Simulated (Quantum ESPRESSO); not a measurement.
# λ and ρ(T) of AlNi (Pm-3m) from pw.x, ph.x and EPW, part 4 of 4

How strongly do phonons scatter the electrons of AlNi (Pm-3m), and how dense must the meshes be?

Quantum ESPRESSO 7.5; DFT LDA, scalar-relativistic, plane waves, PseudoDojo 0.4.1 norm-conserving pseudopotentials.

So far, coupling constant λ: step 8 (coupling and Tc: fine k 16×16×16, q 8×8×8, width 0.15 eV …) 0.257. Also resistivity at 300 K (μΩ cm): step 9 (resistivity: fine k 20×20×20, q 10×10×10, adaptive width …) 4.76.

## 10. Resistivity, input with a fault, fine q mesh 16×16×16, fine mesh 16×16×16

Another input is tried.

Input file bad.in:

```
--
 &inputepw
    prefix='x',
    outdir='./tmp',
    dvscf_dir='./save',
    elph=.true.,
    etf_mem=1,
    nbndsub=13,
    bands_skipped='exclude_bands = 1-4',
    use_ws=.true.,
    vme='wannier',
    asr_typ='crystal',
    nk1=8,
    nk2=8,
    nk3=8,
    nq1=4,
    nq2=4,
    nq3=4,
    amass(1)=26.9815,
    amass(2)=58.6934,
    epwwrite=.false.,
    epwread=.true.,
    wannierize=.false.,
    nkf1=16,
    nkf2=16,
    nkf3=16,
    nqf1=16,
    nqf2=16,
    nqf3=16,
    mp_mesh_k=.true.,
    scattering=.true.,
    iterative_bte=.true.,
    epmatkqread=.false.,
    assume_metal=.true.,
    int_mob=.false.,
    carrier=.false.,
    ngaussw=-99,
    mob_maxiter=200,
    broyden_beta=0.7,
    fsthick=0.05,
    degaussw=0.0,
    nstemp=6,
    temps=150 200 273 300 400 500,
    restart=.false.,
    selecqread=.false.,
 /
```

Run with:

```sh
OMP_NUM_THREADS=1 mpirun -n 8 epw.x -nk 8 -in bad.in > bad.out
```

The program printed:

```text
[the first part of the log is left out]
     =============================================================================================
     Start solving iterative Boltzmann Transport Equation
     =============================================================================================
     Iteration number:         1
     =============================================================================================
       Temp     Fermi        DOS        Population SR                 Conductivity
        [K]      [eV]    [states/Ry] [carriers per cell]               [Ohm.cm]^-1
     =============================================================================================
      150.000  14.7585   0.39086E+01  -0.42605E-13    0.637315E+06   -0.213723E-11    0.000000E+00
                                       0.14211E-13    0.213723E-11    0.637315E+06    0.000000E+00
                                       0.00000E+00    0.000000E+00    0.000000E+00    0.637315E+06
      200.000  14.7595   0.97557E+01   0.14239E-13    0.473790E+06   -0.213723E-11    0.000000E+00
                                       0.14211E-13   -0.106862E-11    0.473790E+06    0.000000E+00
                                       0.00000E+00    0.000000E+00    0.000000E+00    0.473790E+06
      273.000  14.7605   0.21786E+02  -0.35527E-14    0.318484E+06   -0.106862E-11    0.000000E+00
                                       0.00000E+00    0.000000E+00    0.318484E+06    0.000000E+00
                                       0.00000E+00    0.000000E+00    0.000000E+00    0.318484E+06
      300.000  14.7607   0.25403E+02   0.21289E-13    0.278531E+06   -0.534308E-12    0.000000E+00
                                      -0.71054E-14   -0.534308E-12    0.278531E+06    0.000000E+00
                                       0.00000E+00    0.000000E+00    0.000000E+00    0.278531E+06
      400.000  14.7612   0.32653E+02   0.00000E+00    0.179506E+06    0.267154E-12    0.000000E+00
                                       0.00000E+00    0.000000E+00    0.179506E+06    0.000000E+00
                                       0.00000E+00    0.000000E+00    0.000000E+00    0.179506E+06
      500.000  14.7615   0.36317E+02   0.88818E-14    0.124921E+06   -0.267154E-12    0.000000E+00
                                      -0.17764E-14    0.267154E-12    0.124921E+06    0.000000E+00
                                       0.00000E+00    0.000000E+00    0.000000E+00    0.124921E+06
                                                      0.637315E+06    Max error
     [...]
     Iteration number:        18
     =============================================================================================
       Temp     Fermi        DOS        Population SR                 Conductivity
        [K]      [eV]    [states/Ry] [carriers per cell]               [Ohm.cm]^-1
     =============================================================================================
      150.000  14.7585   0.39086E+01   0.21289E-13    0.662214E+06    0.213723E-11   -0.106862E-11
                                       0.14211E-13    0.320585E-11    0.662214E+06    0.000000E+00
                                       0.00000E+00    0.000000E+00    0.000000E+00    0.662214E+06
      200.000  14.7595   0.97557E+01  -0.21344E-13    0.494446E+06   -0.106862E-11    0.000000E+00
                                      -0.14211E-13    0.106862E-11    0.494446E+06    0.000000E+00
                                       0.00000E+00    0.000000E+00    0.000000E+00    0.494446E+06
      273.000  14.7605   0.21786E+02  -0.35527E-14    0.333499E+06    0.000000E+00    0.000000E+00
                                      -0.71054E-14   -0.133577E-11    0.333499E+06    0.000000E+00
                                       0.35527E-14    0.000000E+00    0.000000E+00    0.333499E+06
      300.000  14.7607   0.25403E+02   0.14211E-13    0.291867E+06    0.534308E-12    0.000000E+00
                                      -0.35527E-14   -0.534308E-12    0.291867E+06    0.000000E+00
                                       0.00000E+00    0.000000E+00    0.000000E+00    0.291867E+06
      400.000  14.7612   0.32653E+02   0.35250E-14    0.188335E+06   -0.534308E-12    0.000000E+00
                                      -0.35527E-14    0.000000E+00    0.188335E+06    0.000000E+00
                                       0.00000E+00    0.000000E+00    0.000000E+00    0.188335E+06
      500.000  14.7615   0.36317E+02   0.00000E+00    0.131084E+06    0.000000E+00    0.000000E+00
                                       0.00000E+00    0.000000E+00    0.131084E+06    0.000000E+00
                                       0.00000E+00    0.000000E+00    0.000000E+00    0.131084E+06
                                                      0.405475E-06    Max error
```

Elapsed: 5.3 min, on 8 MPI ranks of Arm Neoverse V2, shared host; 42 min of CPU time.

This step gave:

| Property | Result |
| --- | --- |
| resistivity at 300 K | 3.426 μΩ cm |

Resistivity, by row:

```
T (K)  rho_xx (μΩ cm)  rho_yy  rho_zz  relaxation-time approximation, mean of the axes (μΩ cm)
  150            1.51    1.51    1.51                                                    1.321
  200           2.022   2.022   2.022                                                    1.756
  273           2.998   2.998   2.998                                                    2.588
  300           3.426   3.426   3.426                                                    2.954
  400            5.31    5.31    5.31                                                    4.569
  500           7.629   7.629   7.629                                                    6.562
```

This input has a window narrower than the thermal spread, and its ρ(300 K) = 3.43 μΩ cm is no result.

## 11. Coupling and Tc: fine k 26×26×26, q 13×13×13, width 0.1 eV, window 0.41 eV

The sum is repeated with other meshes, delta width and window to test it.

Input file a2f-2.in:

```
--
 &inputepw
    prefix='x',
    outdir='./tmp',
    dvscf_dir='./save',
    elph=.true.,
    etf_mem=1,
    nbndsub=13,
    bands_skipped='exclude_bands = 1-4',
    use_ws=.true.,
    vme='wannier',
    asr_typ='crystal',
    nk1=8,
    nk2=8,
    nk3=8,
    nq1=4,
    nq2=4,
    nq3=4,
    amass(1)=26.9815,
    amass(2)=58.6934,
    epwwrite=.false.,
    epwread=.true.,
    wannierize=.false.,
    nkf1=26,
    nkf2=26,
    nkf3=26,
    nqf1=13,
    nqf2=13,
    nqf3=13,
    mp_mesh_k=.true.,
    ephwrite=.true.,
    eliashberg=.true.,
    liso=.true.,
    limag=.true.,
    tc_linear=.true.,
    tc_linear_solver='lapack',
    fsthick=0.41,
    degaussw=0.1,
    degaussq=0.5,
    nqstep=500,
    muc=0.13,
    wscut=0.3,
    nsiter=500,
    nstemp=7,
    temps=0.5 1.0 2.0 4.0 8.0 16.0 32.0,
 /
```

Run with:

```sh
OMP_NUM_THREADS=1 mpirun -n 8 epw.x -nk 8 -in a2f-2.in > a2f-2.out
```

The program printed:

```text
[the first part of the log is left out]
            Electron smearing (eV) =    0.100000000000000D+00
                 Fermi window (eV) =    0.410000000000000D+00
     Finish writing .ephmat files
     ===================================================================
     Memory usage:  VmHWM =        84Mb
                   VmPeak =       559Mb
     ===================================================================
     Finish writing dos file x.dos
     Finish writing phdos files x.phdos and x.phdos_proj
     ===================================================================
     Solve isotropic Eliashberg equations
     ===================================================================
     Finish reading freq file
                  Fermi level (eV) =     1.4765667987E+01
     DOS(states/spin/eV/Unit Cell) =     4.0245674552E-01
            Electron smearing (eV) =     1.0000000000E-01
                 Fermi window (eV) =     4.1000000000E-01
     Nr irreducible k-points within the Fermi shell =       155 out of       560
           2 bands within the Fermi window
     Finish reading egnv file
     Max nr of q-points =       786
     Finish reading ikmap files
     Start reading .ephmat files
     Finish reading .ephmat files
     a2f file is not found to estimate initial gap: calculating a2f files
     Finish reading a2f file
     Electron-phonon coupling strength =    0.3014860
     Estimated Tc using McMillan expression =   0.0187 K for muc =   0.1300
     Estimated Tc using Allen-Dynes modified McMillan expression =   0.0188 K
     Estimated Tc using SISSO machine learning model =   0.0208 K
     Estimated w_log =  19.0429 meV
     Estimated BCS superconducting gap using McMillan Tc =   0.0028 meV
     WARNING WARNING WARNING
     The code may crash since tempsmin =    0.500 K is larger than McMillan Tc =     0.019 K
     Start: Solving (isotropic) linearized Eliashberg equation with solver = lapack
     For the first Temp.    0.50  K
       Total number of frequency points nsiw(     1) =   1108
       Cutoff frequency wscut =     0.3001
     Superconducting transition temp. Tc is the one which has Max. eigenvalue close to 1
      -----------------------------------------------------------------
             Temp.       Max.         nsiw     wscut    Nr. of iters
             (K)       eigenvalue    (itemp)   (eV)      to Converge
      -----------------------------------------------------------------
             0.50      0.7534535     1108      0.3001        1
             1.00      0.6365502      554      0.3002        1
             2.00      0.5204408      277      0.3005        1
             4.00      0.4057594      139      0.3021        1
             8.00      0.2924333       69      0.3010        1
            16.00      0.1837457       35      0.3075        1
            32.00      0.0853108       17      0.3032        1
      -----------------------------------------------------------------
     Finish: Solving (isotropic) linearized Eliashberg equation
```

Wall time 9.3 min (8 MPI ranks).

Numbers from this step:

| Item | Value |
| --- | --- |
| coupling constant λ | 0.3015 |
| log mean phonon energy ħω_log | 19.04 meV |
| density of states at the Fermi level | 0.4025 states/eV a spin and cell |
| Fermi level on the fine mesh | 14.77 eV |

The a2F has structure finer than the step of the table below, so its rows give means over 2 meV, whole bins alone (the curve runs from 0.104 to 51.5 meV). Peaks (meV: height): 19.6: 0.299, 37.8: 0.0718, 40.3: 0.091, 43.2: 0.181, 45.3: 0.164.

Table of a2F by phonon energy; means over each step:

| phonon energy (meV) | a2F |
| --- | --- |
| 2 | 6.3e-4 |
| 4 | 6.0e-4 |
| 6 | 0.00339 |
| 8 | 0.00863 |
| 10 | 0.0191 |
| 12 | 0.0770 |
| 14 | 0.126 |
| 16 | 0.190 |
| 18 | 0.245 |
| 20 | 0.234 |
| 22 | 0.142 |
| 24 | 0.0277 |
| 26 | 0.00125 |
| 28 | 1.4e-6 |
| 30 | 0 |
| 32 | 6.0e-4 |
| 34 | 0.0163 |
| 36 | 0.0289 |
| 38 | 0.0510 |
| 40 | 0.0626 |
| 42 | 0.0787 |
| 44 | 0.118 |
| 46 | 0.125 |
| 48 | 0.0205 |
| 50 | 0 |

Tc lies where the eigenvalue is 1; mu* = 0.13. Eigenvalue against temperature:

```csv
T (K),largest eigenvalue of the linearised gap equation
0.5,0.7535
1,0.6365
2,0.5204
4,0.4058
8,0.2924
16,0.1837
32,0.08531
```

λ = 0.301 and ħω_log = 19.0 meV, against 0.257 and 20.3 with fine k 16×16×16, q 8×8×8, width 0.15 eV (+17 % in λ). The eigenvalue stays under 1 down to 0.5 K.

## 12. Coupling and Tc: fine k 26×26×26, q 13×13×13, width 0.05 eV, window 0.3 eV

The sum is repeated with other delta width and window to test it.

a2f-3.in, as its differences from a2f-2.in of step 11:

```diff
@@ -36,4 +36,4 @@
     tc_linear_solver='lapack',
-    fsthick=0.41,
-    degaussw=0.1,
+    fsthick=0.3,
+    degaussw=0.05,
     degaussq=0.5,
```

Run with:

```sh
OMP_NUM_THREADS=1 mpirun -n 8 epw.x -nk 8 -in a2f-3.in > a2f-3.out
```

The program printed:

```text
[the first part of the log is left out]
            Electron smearing (eV) =    0.500000000000000D-01
                 Fermi window (eV) =    0.300000000000000D+00
     Finish writing .ephmat files
     ===================================================================
     Memory usage:  VmHWM =        84Mb
                   VmPeak =       560Mb
     ===================================================================
     Finish writing dos file x.dos
     Finish writing phdos files x.phdos and x.phdos_proj
     ===================================================================
     Solve isotropic Eliashberg equations
     ===================================================================
     Finish reading freq file
                  Fermi level (eV) =     1.4769068149E+01
     DOS(states/spin/eV/Unit Cell) =     4.2720034689E-01
            Electron smearing (eV) =     5.0000000000E-02
                 Fermi window (eV) =     3.0000000000E-01
     Nr irreducible k-points within the Fermi shell =       112 out of       560
           2 bands within the Fermi window
     Finish reading egnv file
     Max nr of q-points =       534
     Finish reading ikmap files
     Start reading .ephmat files
     Finish reading .ephmat files
     a2f file is not found to estimate initial gap: calculating a2f files
     Finish reading a2f file
     Electron-phonon coupling strength =    0.3191381
     Estimated Tc using McMillan expression =   0.0415 K for muc =   0.1300
     Estimated Tc using Allen-Dynes modified McMillan expression =   0.0419 K
     Estimated Tc using SISSO machine learning model =   0.0459 K
     Estimated w_log =  19.0060 meV
     Estimated BCS superconducting gap using McMillan Tc =   0.0063 meV
     WARNING WARNING WARNING
     The code may crash since tempsmin =    0.500 K is larger than McMillan Tc =     0.042 K
     Start: Solving (isotropic) linearized Eliashberg equation with solver = lapack
     For the first Temp.    0.50  K
       Total number of frequency points nsiw(     1) =   1108
       Cutoff frequency wscut =     0.3001
     Superconducting transition temp. Tc is the one which has Max. eigenvalue close to 1
      -----------------------------------------------------------------
             Temp.       Max.         nsiw     wscut    Nr. of iters
             (K)       eigenvalue    (itemp)   (eV)      to Converge
      -----------------------------------------------------------------
             0.50      0.8233012     1108      0.3001        1
             1.00      0.6949097      554      0.3002        1
             2.00      0.5675019      277      0.3005        1
             4.00      0.4417888      139      0.3021        1
             8.00      0.3178168       69      0.3010        1
            16.00      0.1990842       35      0.3075        1
            32.00      0.0918760       17      0.3032        1
      -----------------------------------------------------------------
     Finish: Solving (isotropic) linearized Eliashberg equation
```

The job ended after 9.4 min (8 MPI ranks).

This step gave:

```
coupling constant λ                  : 0.3191
log mean phonon energy ħω_log        : 19.01 meV
density of states at the Fermi level : 0.4272 states/eV a spin and cell
```

The a2F has structure finer than the step of the table below, so its rows give means over 1 meV, whole bins alone (the curve runs from 0.104 to 51.5 meV). Peaks (meV: height): 19.6: 0.344, 37.8: 0.0798, 40.3: 0.0942, 43.2: 0.189, 45.3: 0.165.

Table of a2F by phonon energy; means over each step:

| phonon energy (meV) | a2F |
| --- | --- |
| 1 | 1.3e-4 |
| 2 | 9.4e-4 |
| 3 | 2.6e-4 |
| 4 | 4.9e-4 |
| 5 | 0.00231 |
| 6 | 0.00371 |
| 7 | 0.00329 |
| 8 | 0.00614 |
| 9 | 0.0115 |
| 10 | 0.0117 |
| 11 | 0.0458 |
| 12 | 0.0593 |
| 13 | 0.125 |
| 14 | 0.158 |
| 15 | 0.157 |
| 16 | 0.226 |
| 17 | 0.216 |
| 18 | 0.264 |
| 19 | 0.305 |
| 20 | 0.276 |
| 21 | 0.156 |
| 22 | 0.152 |
| 23 | 0.0973 |
| 24 | 0.0173 |
| 25 | 0.00453 |
| 26 | 0.00167 |
| 27 | 9.9e-5 |
| 28 | 0 |
| 29 | 0 |
| 30 | 0 |
| 31 | 0 |
| 32 | 9.4e-5 |
| 33 | 0.00547 |
| 34 | 0.0210 |
| 35 | 0.0234 |
| 36 | 0.0268 |
| 37 | 0.0335 |
| 38 | 0.0665 |
| 39 | 0.0341 |
| 40 | 0.0691 |
| 41 | 0.0637 |
| 42 | 0.0618 |
| 43 | 0.153 |
| 44 | 0.106 |
| 45 | 0.128 |
| 46 | 0.123 |
| 47 | 0.0949 |
| 48 | 0.0105 |
| 49 | 1.8e-5 |

λ = 0.319 and ħω_log = 19.0 meV, against 0.301 and 19.0 with fine k 26×26×26, q 13×13×13, width 0.1 eV (+6 % in λ). The eigenvalue stays under 1 down to 0.5 K.

## 13. Outcome

- Wannier functions, band error: 13 functions; 4 meV r.m.s.
- coupling constant λ, fine k 26×26×26, q 13×13×13, width 0.1 eV, window 0.41 eV: 0.301
- ħω_log: 19.0 meV
- Tc at μ* = 0.13, Allen–Dynes: 0.019 K
- resistivity at 300 K, 20×20×20: 4.76 μΩ cm, unsound

In words: Step 7: No branch goes imaginary on this path. Step 12: The coupling constant from the curve is λ = 0.32; modes below 18.3 meV give half. Step 12: Distinct peaks of the a2F stand at 19.6, 37.8, 40.3, 43.2 and 45.3 meV; the one at 19.6 meV is strongest. On the finest meshes run, AlNi (Pm-3m) has λ = 0.30 and an unconverged phonon-limited resistivity of 4.76 μΩ cm at 300 K. The resistivity rests on one fine mesh, a coarse one, and its convergence is untested: it is no result for this metal. On the finest mesh the adaptive width still reaches 0.36 eV against a window of 0.32 eV; the window, which cuts off final states, was not widened. N(E_F) runs from 0.39 to 0.43 states/eV a spin over these sums; λ is quoted for fine k 26×26×26, q 13×13×13, width 0.1 eV, and it is not converged. The relaxed volume lies -5.2 % from the database entry, which shifts the phonons and with them λ and ρ. Over the sums on sound settings, λ spans 0.257 to 0.319, and the Allen–Dynes Tc 9.0e-4 to 0.042 K. Between 150 and 500 K the resistivity rises by a factor of 4.63, against 3.33 for a straight line through the origin. The q mesh of ph.x (4×4×4), the k mesh and smearing of the ground state (8×8×8) and EPW's coarse k mesh (8×8×8) were not varied. Only scattering by harmonic phonons counts; impurities, grain boundaries and thermal expansion are left out, and μ* is typed.

[The logs of pw.x and epw.x are selected lines.]

[Logs are printed without paths, hosts, clocks, repeated set-up lines and the standing remarks that a program may print on its own settings, such as how far it seeks lower states.]

[Hosts, paths, dates, database ids (printed as entryN), source tags and the programs' standing remarks are cut or masked in the printed files.]
